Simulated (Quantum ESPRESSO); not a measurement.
# Band extrema and thermoelectric coefficients of SiC (2H polytype, cell built by hand), part 3 of 6

How do electrons and holes move in SiC (2H polytype, cell built by hand)? Find the band edges, their curvature and the transport coefficients against doping.

Quantum ESPRESSO 7.5; DFT PBEsol, scalar-relativistic, plane waves, GBRV ultrasoft pseudopotentials.

So far, gap on the ground-state mesh (eV): step 2 (a first look on a coarse mesh) 2.11; step 3 (relaxing the structure) 2.12. The relaxed cell has a = 3.076, c = 5.047 Å (conventional setting).

### Step 4. Ground state

The self-consistent density of the unstrained cell, on which its band runs build.

Input file scf.in:

```
 &control
    calculation='scf',
    prefix='x',
    outdir='./tmp',
    pseudo_dir='./pseudo',
    tprnfor=.true.,
    tstress=.true.,
 /
 &system
    ibrav=0,
    nat=4,
    ntyp=2,
    ecutwfc=45.0,
    ecutrho=270.0,
    occupations='fixed',
    nbnd=10,
 /
 &electrons
    conv_thr=1.0d-12,
    mixing_beta=0.7,
    electron_maxstep=100,
 /
ATOMIC_SPECIES
 Si     28.0850  Si.upf
 C      12.0110  C.upf
CELL_PARAMETERS angstrom
     3.075688332    0.000000000    0.000000000
    -1.537844166    2.663624230    0.000000000
     0.000000000    0.000000000    5.047135235
ATOMIC_POSITIONS crystal
 Si     0.333333333   0.666666667  -0.000409093
 Si     0.666666667   0.333333333   0.499590907
 C      0.333333333   0.666666667   0.375409093
 C      0.666666667   0.333333333   0.875409093
K_POINTS automatic
 9 9 6 0 0 0
```

Run with:

```console
$ OMP_NUM_THREADS=1 mpirun -n 4 pw.x -nk 4 -in scf.in > scf.out
```

Output:

```text
[banner, memory and clock lines left out]
Program PWSCF v.7.5

     Message from routine setup:
     using ibrav=0 with symmetry is DISCOURAGED, use correct ibrav instead

     G-vector sticks info

     bravais-lattice index     =            0
     lattice parameter (alat)  =       5.8122  a.u.
     unit-cell volume          =     279.0338 (a.u.)^3
     number of atoms/cell      =            4
     number of atomic types    =            2
     number of electrons       =        16.00
     number of Kohn-Sham states=           10
     kinetic-energy cutoff     =      45.0000  Ry
     charge density cutoff     =     270.0000  Ry
     scf convergence threshold =      1.0E-12
     mixing beta               =       0.7000
     number of iterations used =            8  plain     mixing
     Exchange-correlation= SLA  PW   PSX  PSC
                           (   1   4  10   8   0   0   0)

     celldm(1)=   5.812209  celldm(2)=   0.000000  celldm(3)=   0.000000
     celldm(4)=   0.000000  celldm(5)=   0.000000  celldm(6)=   0.000000

     crystal axes: (cart. coord. in units of alat)
               a(1) = (   1.000000   0.000000   0.000000 )
               a(2) = (  -0.500000   0.866025   0.000000 )
               a(3) = (   0.000000   0.000000   1.640977 )

     reciprocal axes: (cart. coord. in units 2 pi/alat)
               b(1) = (  1.000000  0.577350 -0.000000 )
               b(2) = (  0.000000  1.154701  0.000000 )
               b(3) = (  0.000000 -0.000000  0.609393 )

     PseudoPot. # 1 for Si read from file:
     ./pseudo/Si.upf
     Pseudo is Ultrasoft + core correction, Zval =  4.0
     Using radial grid of  899 points,  6 beta functions with:
                l(1) =   0
                l(2) =   0
                l(3) =   1
                l(4) =   1
                l(5) =   2
                l(6) =   2
     Q(r) pseudized with  8 coefficients,  rinner =    0.900   0.900   0.900
                                                       0.900   0.900

     PseudoPot. # 2 for C  read from file:
     ./pseudo/C.upf
     Pseudo is Ultrasoft + core correction, Zval =  4.0
     Using radial grid of  721 points,  4 beta functions with:
                l(1) =   0
                l(2) =   0
                l(3) =   1
                l(4) =   1
     Q(r) pseudized with  8 coefficients,  rinner =    1.100   1.100   1.100

     atomic species   valence    mass     pseudopotential
     Si                4.00    28.08500     Si( 1.00)
     C                 4.00    12.01100     C ( 1.00)

     12 Sym. Ops. (no inversion) found ( 6 have fractional translation)

   Cartesian axes

     site n.     atom                  positions (alat units)
         1        Si     tau(   1) = (  -0.0000000   0.5773503  -0.0006713  )
         2        Si     tau(   2) = (   0.5000000   0.2886751   0.8198174  )
         3        C      tau(   3) = (  -0.0000000   0.5773503   0.6160379  )
         4        C      tau(   4) = (   0.5000000   0.2886751   1.4365266  )

     number of k points=    48
                       cart. coord. in units 2pi/alat
        k(    1) = (   0.0000000   0.0000000   0.0000000), wk =   0.0041152
        k(    2) = (   0.0000000   0.0000000   0.1015655), wk =   0.0082305
        k(    3) = (   0.0000000   0.0000000   0.2031310), wk =   0.0082305
        k(    4) = (   0.0000000   0.0000000  -0.3046964), wk =   0.0041152
        k(    5) = (   0.0000000   0.1283001   0.0000000), wk =   0.0246914
        k(    6) = (   0.0000000   0.1283001   0.1015655), wk =   0.0493827
        k(    7) = (   0.0000000   0.1283001   0.2031310), wk =   0.0493827
        k(    8) = (   0.0000000   0.1283001  -0.3046964), wk =   0.0246914
        k(    9) = (   0.0000000   0.2566001   0.0000000), wk =   0.0246914
        k(   10) = (   0.0000000   0.2566001   0.1015655), wk =   0.0493827
        k(   11) = (   0.0000000   0.2566001   0.2031310), wk =   0.0493827
        k(   12) = (   0.0000000   0.2566001  -0.3046964), wk =   0.0246914
        k(   13) = (   0.0000000   0.3849002   0.0000000), wk =   0.0246914
        k(   14) = (   0.0000000   0.3849002   0.1015655), wk =   0.0493827
        k(   15) = (   0.0000000   0.3849002   0.2031310), wk =   0.0493827
        k(   16) = (   0.0000000   0.3849002  -0.3046964), wk =   0.0246914
[...]
k(   41) = (   0.2222222   0.5132002   0.0000000), wk =   0.0493827
        k(   42) = (   0.2222222   0.5132002   0.1015655), wk =   0.0987654
        k(   43) = (   0.2222222   0.5132002   0.2031310), wk =   0.0987654
        k(   44) = (   0.2222222   0.5132002  -0.3046964), wk =   0.0493827
        k(   45) = (   0.3333333   0.5773503   0.0000000), wk =   0.0082305
        k(   46) = (   0.3333333   0.5773503   0.1015655), wk =   0.0164609
        k(   47) = (   0.3333333   0.5773503   0.2031310), wk =   0.0164609
        k(   48) = (   0.3333333   0.5773503  -0.3046964), wk =   0.0082305

     Dense  grid:    20857 G-vectors     FFT dimensions: (  32,  32,  50)

     Smooth grid:    11417 G-vectors     FFT dimensions: (  25,  25,  48)

     Initial potential from superposition of free atoms

     starting charge      15.9986, renormalised to      16.0000
     Starting wfcs are   16 randomized atomic wfcs

     per-process dynamical memory:    22.6 Mb

     Self-consistent Calculation

     iteration #  1     ecut=    45.00 Ry     beta= 0.70
     Davidson diagonalization with overlap
     ethr =  1.00E-02,  avg # of iterations =  2.7

     total energy              =     -41.84809530 Ry
     estimated scf accuracy    <       0.84272066 Ry

     iteration #  2     ecut=    45.00 Ry     beta= 0.70
     Davidson diagonalization with overlap
     ethr =  5.27E-03,  avg # of iterations =  2.1

     total energy              =     -42.10977215 Ry
     estimated scf accuracy    <       0.26741433 Ry

     iteration #  3     ecut=    45.00 Ry     beta= 0.70
     Davidson diagonalization with overlap
     ethr =  1.67E-03,  avg # of iterations =  2.0

     total energy              =     -42.14493833 Ry
     estimated scf accuracy    <       0.00465338 Ry

     iteration #  4     ecut=    45.00 Ry     beta= 0.70
     Davidson diagonalization with overlap
     ethr =  2.91E-05,  avg # of iterations =  6.0

     total energy              =     -42.14666602 Ry
     estimated scf accuracy    <       0.00239678 Ry

     iteration #  5     ecut=    45.00 Ry     beta= 0.70
     Davidson diagonalization with overlap
     ethr =  1.50E-05,  avg # of iterations =  2.1

     total energy              =     -42.14718213 Ry
     estimated scf accuracy    <       0.00001212 Ry

     iteration #  6     ecut=    45.00 Ry     beta= 0.70
     Davidson diagonalization with overlap
     ethr =  7.57E-08,  avg # of iterations =  5.2

     total energy              =     -42.14719163 Ry
     estimated scf accuracy    <       0.00000456 Ry

     iteration #  7     ecut=    45.00 Ry     beta= 0.70
     Davidson diagonalization with overlap
     ethr =  2.85E-08,  avg # of iterations =  2.0

     total energy              =     -42.14719291 Ry
     estimated scf accuracy    <       0.00000021 Ry

     iteration #  8     ecut=    45.00 Ry     beta= 0.70
     Davidson diagonalization with overlap
     ethr =  1.33E-09,  avg # of iterations =  2.3

     total energy              =     -42.14719294 Ry
     estimated scf accuracy    <          9.9E-09 Ry

     iteration #  9     ecut=    45.00 Ry     beta= 0.70
     Davidson diagonalization with overlap
     ethr =  6.17E-11,  avg # of iterations =  2.1

     total energy              =     -42.14719294 Ry
     estimated scf accuracy    <          1.4E-09 Ry

     iteration # 10     ecut=    45.00 Ry     beta= 0.70
     Davidson diagonalization with overlap
     ethr =  8.82E-12,  avg # of iterations =  2.3

     total energy              =     -42.14719294 Ry
     estimated scf accuracy    <          1.8E-12 Ry

     iteration # 11     ecut=    45.00 Ry     beta= 0.70
     Davidson diagonalization with overlap
     ethr =  1.00E-13,  avg # of iterations =  5.0

     total energy              =     -42.14719294 Ry
     estimated scf accuracy    <          3.8E-12 Ry

     iteration # 12     ecut=    45.00 Ry     beta= 0.70
     Davidson diagonalization with overlap
     ethr =  1.00E-13,  avg # of iterations =  1.0

     End of self-consistent calculation

          k = 0.0000 0.0000 0.0000 (  1401 PWs)   bands (ev):

    -6.0300  -2.4246   0.7947   8.2343   8.2343   9.4464   9.5588   9.5588
    14.3004  15.7163

          k = 0.0000 0.0000 0.1016 (  1419 PWs)   bands (ev):

    -5.8938  -2.9817   1.5731   8.3106   8.3106   8.7058   9.4554   9.4554
    14.4255  16.2537

          k = 0.0000 0.0000 0.2031 (  1436 PWs)   bands (ev):

    -5.4888  -3.9527   3.1932   7.0386   8.5268   8.5268   9.1851   9.1851
    14.7949  16.1354

          k = 0.0000 0.0000-0.3047 (  1448 PWs)   bands (ev):

    -4.8293  -4.8293   5.0954   5.0954   8.8425   8.8425   8.8425   8.8425
    15.3860  15.3860

          k = 0.0000 0.1283 0.0000 (  1399 PWs)   bands (ev):

    -5.8152  -2.2414   0.9932   7.0912   7.8760   8.7761   9.2976   9.4361
    14.7471  15.7713

          k = 0.0000 0.1283 0.1016 (  1417 PWs)   bands (ev):

    -5.6796  -2.7891   1.7536   7.1908   7.9610   8.3109   9.0080   9.3050
    14.7729  15.7263

          k = 0.0000 0.1283 0.2031 (  1426 PWs)   bands (ev):

    -5.2765  -3.7501   3.3331   6.9388   7.4957   8.2044   8.4837   8.9723
    14.9690  15.8135

          k = 0.0000 0.1283-0.3047 (  1434 PWs)   bands (ev):

    -4.6206  -4.6206   5.1585   5.1585   7.9417   7.9417   8.5667   8.5667
    15.4208  15.4208

          k = 0.0000 0.2566 0.0000 (  1425 PWs)   bands (ev):

    -5.1812  -1.7236   1.5548   4.9359   7.0678   7.1836   8.7470   9.0616
    13.7752  15.6970

          k = 0.0000 0.2566 0.1016 (  1414 PWs)   bands (ev):

    -5.0476  -2.2361   2.2274   5.0978   6.6836   7.2799   8.6272   8.8901
    13.6992  15.3600

          k = 0.0000 0.2566 0.2031 (  1417 PWs)   bands (ev):

    -4.6511  -3.1593   3.5556   5.5855   5.9088   7.5578   7.8767   8.4702
    13.7211  15.0126

          k = 0.0000 0.2566-0.3047 (  1424 PWs)   bands (ev):

    -4.0078  -4.0078   4.8278   4.8278   6.6523   6.6523   7.9804   7.9804
    14.2281  14.2281

          k = 0.0000 0.3849 0.0000 (  1429 PWs)   bands (ev):

    -4.1719  -1.0519   2.0856   3.2719   5.1802   6.5837   7.6972   8.6441
    12.8149  14.3600

          k = 0.0000 0.3849 0.1016 (  1424 PWs)   bands (ev):

    -4.0431  -1.4562   2.1998   3.8612   4.7641   6.6861   7.9365   8.4478
    12.8368  13.9442

          k = 0.0000 0.3849 0.2031 (  1419 PWs)   bands (ev):

    -3.6624  -2.2640   2.5586   3.9004   5.2642   6.9831   7.8334   7.9765
    12.7900  13.8304

          k = 0.0000 0.3849-0.3047 (  1430 PWs)   bands (ev):

    -3.0511  -3.0511   3.1451   3.1451   6.7590   6.7590   7.4391   7.4391
[...]
k = 0.0000 0.5132 0.0000 (  1426 PWs)   bands (ev):

[...]
k = 0.0000 0.5132 0.1016 (  1424 PWs)   bands (ev):

[...]
k = 0.0000 0.5132 0.2031 (  1430 PWs)   bands (ev):

[...]
k = 0.0000 0.5132-0.3047 (  1426 PWs)   bands (ev):

[...]
k = 0.1111 0.1925 0.0000 (  1404 PWs)   bands (ev):

[...]
k = 0.1111 0.1925-0.3047 (  1418 PWs)   bands (ev):

[...]
k = 0.1111 0.3208-0.3047 (  1422 PWs)   bands (ev):

[...]
k = 0.1111 0.4491-0.3047 (  1430 PWs)   bands (ev):

[...]
k = 0.1111 0.5774-0.3047 (  1420 PWs)   bands (ev):

[...]
k = 0.2222 0.3849 0.1016 (  1421 PWs)   bands (ev):

[...]
k = 0.2222 0.3849 0.2031 (  1425 PWs)   bands (ev):

[...]
k = 0.2222 0.3849-0.3047 (  1406 PWs)   bands (ev):

[...]
k = 0.2222 0.5132 0.0000 (  1424 PWs)   bands (ev):

    -2.4373  -0.9274   2.3355   3.3676   4.1132   4.5888   6.3133   6.4287
    12.2528  15.9232

          k = 0.2222 0.5132 0.1016 (  1425 PWs)   bands (ev):

    -2.3295  -0.9678   1.9787   3.1494   3.9036   5.2919   6.0856   6.9167
    12.7328  15.9125

          k = 0.2222 0.5132 0.2031 (  1421 PWs)   bands (ev):

    -2.0233  -1.1739   1.6519   2.4575   4.1072   5.3597   6.6155   7.7160
    13.6265  14.9561

          k = 0.2222 0.5132-0.3047 (  1414 PWs)   bands (ev):

    -1.5855  -1.5855   1.8496   1.8496   4.6518   4.6518   7.6569   7.6569
    14.1428  14.1428

          k = 0.3333 0.5774 0.0000 (  1428 PWs)   bands (ev):

    -1.4905  -1.4905   2.7414   3.2913   3.2913   5.4741   5.4741   5.6881
    11.6816  17.6137

          k = 0.3333 0.5774 0.1016 (  1422 PWs)   bands (ev):

    -1.4239  -1.4239   2.7780   2.7780   2.8697   5.3437   6.1521   6.1521
    12.2726  16.9480

          k = 0.3333 0.5774 0.2031 (  1431 PWs)   bands (ev):

    -1.2720  -1.2720   2.0686   2.0686   3.2473   4.6047   7.2606   7.2606
    13.7133  15.2920

          k = 0.3333 0.5774-0.3047 (  1428 PWs)   bands (ev):

    -1.1834  -1.1834   1.7715   1.7715   3.8482   3.8482   7.8129   7.8129
    14.5539  14.5539

     highest occupied, lowest unoccupied level (ev):     9.5588   11.6816

!    total energy              =     -42.14719294 Ry
     estimated scf accuracy    <          1.4E-13 Ry

     The total energy is the sum of the following terms:
     one-electron contribution =      11.11494431 Ry
     hartree contribution      =       4.65571524 Ry
     xc contribution           =     -16.10411499 Ry
     ewald contribution        =     -41.81373750 Ry

     convergence has been achieved in  12 iterations

     Forces acting on atoms (cartesian axes, Ry/au):

     atom    1 type  1   force =     0.00000000    0.00000000    0.00001847
     atom    2 type  1   force =     0.00000000    0.00000000    0.00001847
     atom    3 type  2   force =     0.00000000    0.00000000   -0.00001847
     atom    4 type  2   force =     0.00000000    0.00000000   -0.00001847

     Total force =     0.000037     Total SCF correction =     0.000000

     Computing stress (Cartesian axis) and pressure

          total   stress  (Ry/bohr**3)                   (kbar)     P=       -0.00
  -0.00000022   0.00000000   0.00000000           -0.03        0.00        0.00
  -0.00000000  -0.00000022   0.00000000           -0.00       -0.03        0.00
  -0.00000000  -0.00000000   0.00000038           -0.00       -0.00        0.06

     XML data file, charge density, pseudopotentials, collected wavefunctions
```

The job ended after 8.8 s (4 MPI ranks of Intel Xeon at 2.70GHz, shared host; peak memory 0.08 GiB; 30 s of CPU time).

At this level the gap is 2.12 eV on the k-mesh of the self-consistent run, which can miss the band edges.

(Continued in part 4 of 6.)

[Launcher and loader lines and one remark on files are left out of these logs.]

[Logs are printed without paths, hosts, clocks, repeated set-up lines and the standing remarks that a program may print on its own settings, such as how far it seeks lower states.]

[Hosts, paths, dates, database ids (printed as entryN), source tags and the programs' standing remarks are cut or masked in the printed files.]
